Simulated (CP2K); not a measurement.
# Near-edge X-ray absorption of phosphinine by TDDFT

Aim: the absorption lines of gas-phase phosphinine (P L₂,₃ edge), atom by atom, and how they depend on functional, basis and the core-level correction.

Calculated with CP2K 2026.2; linear-response TDDFT with core-valence separation, all-electron GAPW.

## Step 1: Starting point

Bond lengths: C1–C2 1.404 Å, C2–C3 1.393 Å, C3–P4 1.836 Å, P4–C5 1.836 Å, C1–C6 1.404 Å, C5–C6 1.393 Å, C1–H7 1.091 Å, C2–H8 1.091 Å, C3–H9 1.086 Å, C5–H10 1.086 Å, C6–H11 1.091 Å. Angles: C1–C2–C3 124.8°, C1–C2–H8 117.6°, C3–C2–H8 117.6°, C2–C1–C6 123.7°, C2–C1–H7 118.2°, C6–C1–H7 118.2°, C2–C3–P4 123.7°, C2–C3–H9 119.6°, P4–C3–H9 116.7°, C3–P4–C5 99.3°, P4–C5–C6 123.7°, P4–C5–H10 116.7°, C6–C5–H10 119.6°, C1–C6–C5 124.8°.

## Step 2: Relaxing the start structure

The start structure is a rough guess, built from the bonding pattern.

Input file run.inp:

```
&GLOBAL
  PROJECT mol
  RUN_TYPE GEO_OPT
  PRINT_LEVEL LOW
  PREFERRED_DIAG_LIBRARY SCALAPACK
&END GLOBAL
&MOTION
  &GEO_OPT
    OPTIMIZER BFGS
    MAX_ITER 60
    MAX_FORCE 6.0E-4
    MAX_DR 6.0E-3
    RMS_DR 3.0E-3
  &END GEO_OPT
&END MOTION
&FORCE_EVAL
  &DFT
    BASIS_SET_FILE_NAME BASIS_MOLOPT_UZH
    POTENTIAL_FILE_NAME POTENTIAL_UZH
    CHARGE 0
    &MGRID
      CUTOFF 320
      REL_CUTOFF 40
    &END MGRID
    &SCF
      EPS_SCF 1.0E-6
      MAX_SCF 60
    &END SCF
    &XC
      &XC_FUNCTIONAL PBE
      &END XC_FUNCTIONAL
    &END XC
  &END DFT
  &SUBSYS
    &CELL
      ABC 12 12 12
      PERIODIC XYZ
    &END CELL
    &TOPOLOGY
      &CENTER_COORDINATES
      &END CENTER_COORDINATES
    &END TOPOLOGY
    &COORD
      C    -0.249200    1.116300    0.056500
      C    -1.312600    0.202900   -0.017100
      C    -1.169600   -1.180500   -0.090700
      P     0.454700   -2.036800   -0.103200
      C     1.561600   -0.575500    0.001800
      C     1.102600    0.737900    0.064700
      H    -0.486500    2.179500    0.110400
      H    -2.326400    0.606800   -0.016500
      H    -2.053400   -1.809900   -0.144700
      H     2.629800   -0.772400    0.013900
      H     1.849000    1.531700    0.124800
    &END COORD
    &KIND C
      BASIS_SET TZV2P-MOLOPT-PBE-GTH-q4
      POTENTIAL GTH-PBE-q4
    &END KIND
    &KIND P
      BASIS_SET TZV2P-MOLOPT-PBE-GTH-q5
      POTENTIAL GTH-PBE-q5
    &END KIND
    &KIND H
      BASIS_SET TZV2P-MOLOPT-PBE-GTH-q1
      POTENTIAL GTH-PBE-q1
    &END KIND
  &END SUBSYS
&END FORCE_EVAL
```

Run with:

```console
$ OMP_NUM_THREADS=2 cp2k.psmp -i run.inp -o run.out
```

Numbers of over 12 decimals in the logs are rounded to 6 here.

Log:

```text
 [... set-up and first SCF ...]
    18 DIIS/Diag.  0.81E-06    0.9     0.00000099       -37.9567437144 -6.75E-13
  *** SCF run converged in    18 steps ***
  Electronic density on regular grids:        -30.0000000000        0.0000000000
  Core density on regular grids:               29.9999999973       -0.0000000027
  Total charge density on r-space grids:       -0.0000000027
  Total charge density g-space grids:          -0.0000000027
  Overlap energy of the core charge distribution:               2.4837e-06
[...]
Total charge density on r-space grids:       -0.0000000026
  Total charge density g-space grids:          -0.0000000026
  Overlap energy of the core charge distribution:               2.38676e-06
  Self energy of the core charge distribution:                -90.086128
  Core Hamiltonian energy:                                     26.740256
  Hartree energy:                                              37.476243
  Exchange-correlation energy:                                -12.095119
  Total energy:                                               -37.964747
 ENERGY| Total FORCE_EVAL ( QS ) energy [hartree]            -37.964747
```

Run time: 1.8 min. Hardware: 2 threads of Arm Neoverse V1, shared host; peak memory 0.96 GiB.

The optimisation converged. Bond lengths (Å): C1–C2 1.399, C1–C6 1.399, C2–C3 1.395, C3–P4 1.739, P4–C5 1.739, C5–C6 1.395, C–H 1.090 to 1.093.

## Step 3: P L₂,₃ edge, PBEh(45%), aug-cc-pVDZ

One atom of each bonding pattern is excited: P4 (bonded to 2 C).

Input file run.inp:

```
&GLOBAL
  PROJECT mol
  RUN_TYPE ENERGY
  PRINT_LEVEL LOW
  PREFERRED_DIAG_LIBRARY SCALAPACK
&END GLOBAL
&FORCE_EVAL
  &DFT
    BASIS_SET_FILE_NAME EMSL_BASIS_SETS
    POTENTIAL_FILE_NAME POTENTIAL
    AUTO_BASIS RI_XAS MEDIUM
    CHARGE 0
    &MGRID
      CUTOFF 300
      REL_CUTOFF 50
      NGRIDS 5
    &END MGRID
    &QS
      METHOD GAPW
    &END QS
    &POISSON
      PERIODIC NONE
      PSOLVER WAVELET
    &END POISSON
    &SCF
      SCF_GUESS ATOMIC
      EPS_SCF 1.0E-07
      MAX_SCF 60
    &END SCF
    &RELATIVISTIC
      METHOD ZORA
      ZORA_TYPE MP
      TRANSFORMATION ATOM
    &END RELATIVISTIC
    &XC
      &XC_FUNCTIONAL
        &HYB_GGA_XC_PBEH
          _BETA 0.45
        &END HYB_GGA_XC_PBEH
      &END XC_FUNCTIONAL
      &HF
        FRACTION 0.45
        &MEMORY
          MAX_MEMORY 3600
        &END MEMORY
      &END HF
    &END XC
    &XAS_TDP
      &DONOR_STATES
        DEFINE_EXCITED BY_INDEX
        ATOM_LIST 4
        STATE_TYPES 2p
        N_SEARCH 10
        LOCALIZE
      &END DONOR_STATES
      TAMM_DANCOFF T
      N_EXCITED 16
      EXCITATIONS RCS_SINGLET
      EXCITATIONS RCS_TRIPLET
      SOC
      GRID P 150 200
      &KERNEL
        RI_REGION 3
        &XC_FUNCTIONAL
          &HYB_GGA_XC_PBEH
            _BETA 0.45
          &END HYB_GGA_XC_PBEH
        &END XC_FUNCTIONAL
        &EXACT_EXCHANGE
          FRACTION 0.45
        &END EXACT_EXCHANGE
      &END KERNEL
    &END XAS_TDP
    &LOCALIZE
    &END LOCALIZE
  &END DFT
  &SUBSYS
    &CELL
      ABC 13 13 13
      PERIODIC NONE
    &END CELL
    &TOPOLOGY
      &CENTER_COORDINATES
      &END CENTER_COORDINATES
    &END TOPOLOGY
    &COORD
      C    -0.251524    1.126048    0.056288
      C    -1.302419    0.205567   -0.017139
      C    -1.104669   -1.173724   -0.088472
      P     0.440437   -1.972228   -0.099084
      C     1.500058   -0.596594   -0.000346
      C     1.091787    0.736009    0.063597
      H    -0.488246    2.188768    0.110262
      H    -2.324878    0.590841   -0.017404
      H    -1.987276   -1.816118   -0.143079
      H     2.572914   -0.805366    0.011533
      H     1.853816    1.516798    0.123845
    &END COORD
    &KIND C
      BASIS_SET aug-cc-pVDZ
      POTENTIAL ALL
    &END KIND
    &KIND P
      BASIS_SET aug-cc-pVDZ
      POTENTIAL ALL
    &END KIND
    &KIND H
      BASIS_SET aug-cc-pVDZ
      POTENTIAL ALL
    &END KIND
  &END SUBSYS
&END FORCE_EVAL
```

Log:

```text
[banner, memory and clock lines left out]
 [... set-up lines ...]
 [... banner ...]
 TOTAL NUMBERS AND MAXIMUM NUMBERS
  Total number of            - Atomic kinds:                                   3
                             - Atoms:                                         11
                             - Shell sets:                                    73
                             - Shells:                                        81
                             - Primitive Cartesian functions:                144
                             - Cartesian basis functions:                    199
                             - Spherical basis functions:                    187
  Maximum angular momentum of the orbital basis functions:                     2
 SCF PARAMETERS         Density guess:                                    ATOMIC
                        max_scf:                                              60
                        max_scf_history:                                       0
                        max_diis:                                              4
                        eps_scf:                                        1.00E-07
                        eps_scf_history:                                0.00E+00
                        eps_diis:                                       1.00E-01
                        eps_eigval:                                     1.00E-05
                        level_shift [a.u.]:                             0.000000
                        Mixing method:                           DIRECT_P_MIXING
                        No outer SCF
 Extrapolation method: initial_guess
 Number of electrons:                                                         50
 Number of occupied orbitals:                                                 25
 Number of molecular orbitals:                                                25
 Number of orbital functions:                                                187
 Number of independent orbital functions:                                    187
 SCF WAVEFUNCTION OPTIMIZATION
  Step     Update method      Time    Convergence         Total energy    Change
     1 P_Mix/Diag. 0.40E+00   16.6     2.13015933      -537.5537275822 -5.38E+02
     2 P_Mix/Diag. 0.40E+00    2.7     1.21072382      -536.6575343399  8.96E-01
     3 P_Mix/Diag. 0.40E+00    2.8     0.70973455      -536.2525479376  4.05E-01
     4 P_Mix/Diag. 0.40E+00    2.8     0.42142503      -536.0592391643  1.93E-01
     5 P_Mix/Diag. 0.40E+00    2.8     0.25434635      -535.9616798512  9.76E-02
     6 P_Mix/Diag. 0.40E+00    2.8     0.15515477      -535.9099818684  5.17E-02
     7 P_Mix/Diag. 0.40E+00    2.8     0.09468945      -535.8815085390  2.85E-02
     8 DIIS/Diag.  0.16E-02    2.8     0.06006589      -535.8653766435  1.61E-02
     9 DIIS/Diag.  0.11E-03    3.2     0.00011661      -535.8426258868  2.28E-02
    10 DIIS/Diag.  0.11E-03    3.2     0.00042142      -535.8426258787  8.08E-09
    11 DIIS/Diag.  0.41E-04    3.1     0.00014898      -535.8426259652 -8.64E-08
    12 DIIS/Diag.  0.17E-04    2.8     0.00006927      -535.8426259790 -1.38E-08
    13 DIIS/Diag.  0.10E-04    3.0     0.00000916      -535.8426259798 -7.72E-10
    14 DIIS/Diag.  0.52E-05    2.8     0.00001263      -535.8426259799 -1.13E-10
    15 DIIS/Diag.  0.12E-05    2.8     0.00000357      -535.8426259800 -4.74E-11
    16 DIIS/Diag.  0.68E-06    3.0     0.00000108      -535.8426259800 -2.61E-12
    17 DIIS/Diag.  0.19E-06    3.3     0.00000046      -535.8426259800 -1.02E-12
    18 DIIS/Diag.  0.76E-07    3.3     0.00000016      -535.8426259800  5.68E-13
    19 DIIS/Diag.  0.45E-07    2.9     0.00000004      -535.8426259800 -4.55E-13
  *** SCF run converged in    19 steps ***
  Electronic density on regular grids:        -34.0955556419       15.9044443581
  Core density on regular grids:               50.0000000000       -0.0000000000
  Hard and soft densities (Lebedev):         -233.0257384072     -217.1212935281
  Total Rho_soft + Rho1_hard - Rho1_soft      -50.0000005210
  Total charge density (r-space):              -0.0000005210
  Total Rho_soft + Rho0_soft (g-space):        -0.0000004883
  Overlap energy of the core charge distribution:               9.05711e-06
  Self energy of the core charge distribution:               -300.223843
  Core Hamiltonian energy:                                   -229.427554
  Hartree energy:                                             101.186870
  Exchange-correlation energy:                                 -9.154254
  Hartree-Fock Exchange energy:                               -22.626125
  GAPW| Exc from hard and soft atomic rho1:                   -20.101360
  GAPW| local Eh = 1 center integrals:                        -55.496369
  Total energy:                                              -535.842626
  !===========================================================================!
  !                              XAS TDP                                      !
  !    Starting TDDFPT driven X-rays absorption spectroscopy calculations     !
  !===========================================================================!
  # Create and initialize the XAS_TDP environment
 LOCALIZE| The spread relative to a set of orbitals is computed
 LOCALIZE| Orbitals to be localized: Those with index between          1 and       10
 LOCALIZE| Spread defined by the Berry phase operator
 LOCALIZE| Optimal unitary transformation generated by Jacobi algorithm
  XAS_TDP| Reference calculation: Restricted Closed-Shell Kohn-Sham
  XAS_TDP| Tamm-Dancoff Approximation (TDA): On
  XAS_TDP| Transition Dipole Representation: VELOCITY
  XAS_TDP| EPS_PGF_XAS: 1.0E-05 (= EPS_PGF_ORB)
  XAS_TDP| EPS_FILTER: 1.0E-10
  XAS_TDP| Radial Grid(s) Info: Kind,  na,  nr
                                   P, 150, 200
  XAS_TDP| RI Region's Radius:  3.00 Ang
  XAS_TDP| XC Kernel Functional(s) used for the kernel:
 [... set-up lines ...]
  XAS_TDP| Exact Exchange Kernel: Yes
  EXACT_EXCHANGE| Scale: 0.450
  EXACT_EXCHANGE| Potential : Coulomb
  EXACT_EXCHANGE| EPS_SCREENING: 1.0E-08
  XAS_TDP| Overlap matrix occupation:  1.00
  # Localizing core orbitals for better identification
    Spread Functional     sum_in -w_i ln(|z_in|^2)    sum_in w_i(1-|z_in|^2)
                          sum_in w_i(1-|z_in|^2)/n
    Initial Spread (Berry) :                24.5822253936       21.8284827480
                                             2.1828482748
    Localization by iterative Jacobi rotation
    Localization  for spin   1 converged in   3582 iterations
    Spread Functional     sum_in -w_i ln(|z_in|^2)    sum_in w_i(1-|z_in|^2)
                          sum_in w_i(1-|z_in|^2)/n
    Total Spread (Berry) :                   1.4616938703        1.4586646397
                                             0.1458664640
  # Diagonalize localized MOs wrt the KS matrix in the subspace of each excited
    atom for better donor state identification.
  # Assign the relevant subset of the   10  lowest energy MOs to excited atoms
                    Associated    Associated        Distance to   MO spread (Ang^2)
  Spin  MO index    atom index     atom kind    MO center (Ang)   -w_i ln(|z_ij|^2)
     1         1             4             P          2.535E-06           4.055E-03
     1         7             4             P          2.333E-03           8.969E-02
     1         8             4             P          5.549E-05           8.229E-02
     1         9             4             P          1.528E-04           8.250E-02
     1        10             4             P          1.975E-03           8.234E-02
  # Integrating the xc kernel on the atomic grids ...
      Excited atom, natoms in RI_REGION:
                 4                    7
  # Computing the RI 3-center Coulomb integrals ...
  # Computing the RI 3-center Exchange integrals for batch    1(/   1) of 1 atoms of kind: P
  # Start of calculations for donor state of type 2p for atom   4 of kind P
    The following localized MO(s) have been associated with the donor state(s)
    based on the overlap with the components of a minimal STO basis:
                                             Spin   MO index     overlap(sum)
                                                1          8          1.23813
                                                1          9          1.22739
                                                1         10          1.07477
    The next best overlap for spin 1 is 0.00734 for MO with index    7
    Mulliken population analysis retricted to the associated MO(s) yields:
                                                  Spin  MO index     charge
                                                     1         8      1.000
                                                     1         9      1.005
                                                     1        10      1.004
    Calculations done:
    First singlet XAS excitation energy (eV):                129.057713
    First triplet XAS excitation energy (eV):                128.829659
    First SOC XAS excitation energy (eV):                    128.588979
  !===========================================================================!
  !     End of TDDFPT driven X-rays absorption spectroscopy calculations      !
  !===========================================================================!
 ENERGY| Total FORCE_EVAL ( QS ) energy [hartree]           -535.842626
```

It took 78 s on 2 threads; peak memory 1.9 GiB; 2.3 min of CPU time.

187 basis functions. The leading line of an atom is its first one with 35 % of the strongest within 2.5 eV of its lowest line over the strength cut. The first lines with a strength over 0.0003, states within 0.01 eV together:

| atom | energy (eV) | states | strength, one atom |
| --- | --- | --- | --- |
| P4 (bonded to 2 C) | 130.96 | 4 | 0.0003 |
|  | 131.04 | 4 | 0.0014 |
|  | 131.64 | 1 | 0.0008 |
|  | 131.78 | 2 | 0.0020 |
|  | 131.83 | 4 | 0.0009 |
|  | 131.98 | 1 | 0.0019 |
|  | 132.56 | 2 | 0.0016 |

Broadened with Gaussians of full width 0.5 eV, alike atoms added (oscillator strength per eV; rows of zeros left out):

| E (eV) | sum |
| --- | --- |
| 130.75 | 0.001 |
| 131.00 | 0.003 |
| 131.25 | 0.002 |
| 131.50 | 0.004 |
| 131.75 | 0.009 |
| 132.00 | 0.008 |
| 132.25 | 0.004 |
| 132.50 | 0.008 |
| 132.75 | 0.012 |
| 133.00 | 0.011 |
| 133.25 | 0.016 |
| 133.50 | 0.013 |
| 133.75 | 0.009 |
| 134.00 | 0.018 |
| 134.25 | 0.016 |
| 134.50 | 0.009 |
| 134.75 | 0.012 |
| 135.00 | 0.012 |
| 135.25 | 0.008 |
| 135.50 | 0.007 |
| 135.75 | 0.006 |
| 136.00 | 0.003 |

## Step 4: GW2X correction, P L₂,₃ edge

Changed: GW2X switched on. The orbitals of the earlier run with this functional and basis are copied in, so most of the SCF is skipped.

Changes to run.inp since step 3:

```diff
@@ -25,3 +25,3 @@
     &SCF
-      SCF_GUESS ATOMIC
+      SCF_GUESS RESTART
       EPS_SCF 1.0E-07
@@ -72,2 +72,4 @@
       &END KERNEL
+      &GW2X
+      &END GW2X
     &END XAS_TDP
```

Log:

```text
 [... SCF ...]
 Total energy:                                              -535.842626
 [...]
  # Start of calculations for donor state of type 2p for atom   4 of kind P
    The following localized MO(s) have been associated with the donor state(s)
    based on the overlap with the components of a minimal STO basis:
                                             Spin   MO index     overlap(sum)
                                                1          8          1.23813
                                                1          9          1.22739
                                                1         10          1.07477
    The next best overlap for spin 1 is 0.00734 for MO with index    7
    Mulliken population analysis retricted to the associated MO(s) yields:
                                                  Spin  MO index     charge
                                                     1         8      1.000
                                                     1         9      1.005
                                                     1        10      1.004
    - GW2X correction for donor MO with spin  1 and MO index    8:
                             iteration                convergence (eV)
                                     1                        7.417831
                                     2                        1.518440
                                     3                        0.019409
                                     4                        0.000002
      Final GW2X shift for this donor MO (eV):   2.934183
    - GW2X correction for donor MO with spin  1 and MO index    9:
                             iteration                convergence (eV)
[...]
Final GW2X shift for this donor MO (eV):   2.912683
    - GW2X correction for donor MO with spin  1 and MO index   10:
                             iteration                convergence (eV)
[...]
3                        0.028679
                                     4                        0.000001
      Final GW2X shift for this donor MO (eV):   2.980668
    Calculations done:
    First singlet XAS excitation energy (eV):                132.038379
    First triplet XAS excitation energy (eV):                131.763833
    First SOC XAS excitation energy (eV):                    131.532003
    Ionization potentials for XPS (GW2X + SOC):              137.970028
                                                             137.148178
                                                             137.149252
  !===========================================================================!
  !     End of TDDFPT driven X-rays absorption spectroscopy calculations      !
  !===========================================================================!
 ENERGY| Total FORCE_EVAL ( QS ) energy [hartree]           -534.241166
```

Run time: 28 s. Hardware: 2 threads; peak memory 1.9 GiB; 50 s of CPU time.

The closing ENERGY line (-534.241 Ha) differs from the SCF total energy (-535.843 Ha); it is printed after the GW2X step and isn't used here.

The lowest line over the strength cut lies at 133.91 eV, against 130.96 eV (PBEh(45%), aug-cc-pVDZ).

Core ionisation energies at this level: P4 137.15/137.15/137.97 eV; the 2p½ level lies 0.82 eV above the 2p3/2 pair.

[end of part 1 of 2]

[Banner, clock and machine lines of the logs are left out without a mark of their own.]

[Logs are printed without paths, hosts, clocks, repeated set-up lines and the standing remarks that a program may print on its own settings, such as how far it seeks lower states.]

[Hosts, paths, dates, database ids (printed as entryN), source tags and the programs' standing remarks are cut or masked in the printed files.]
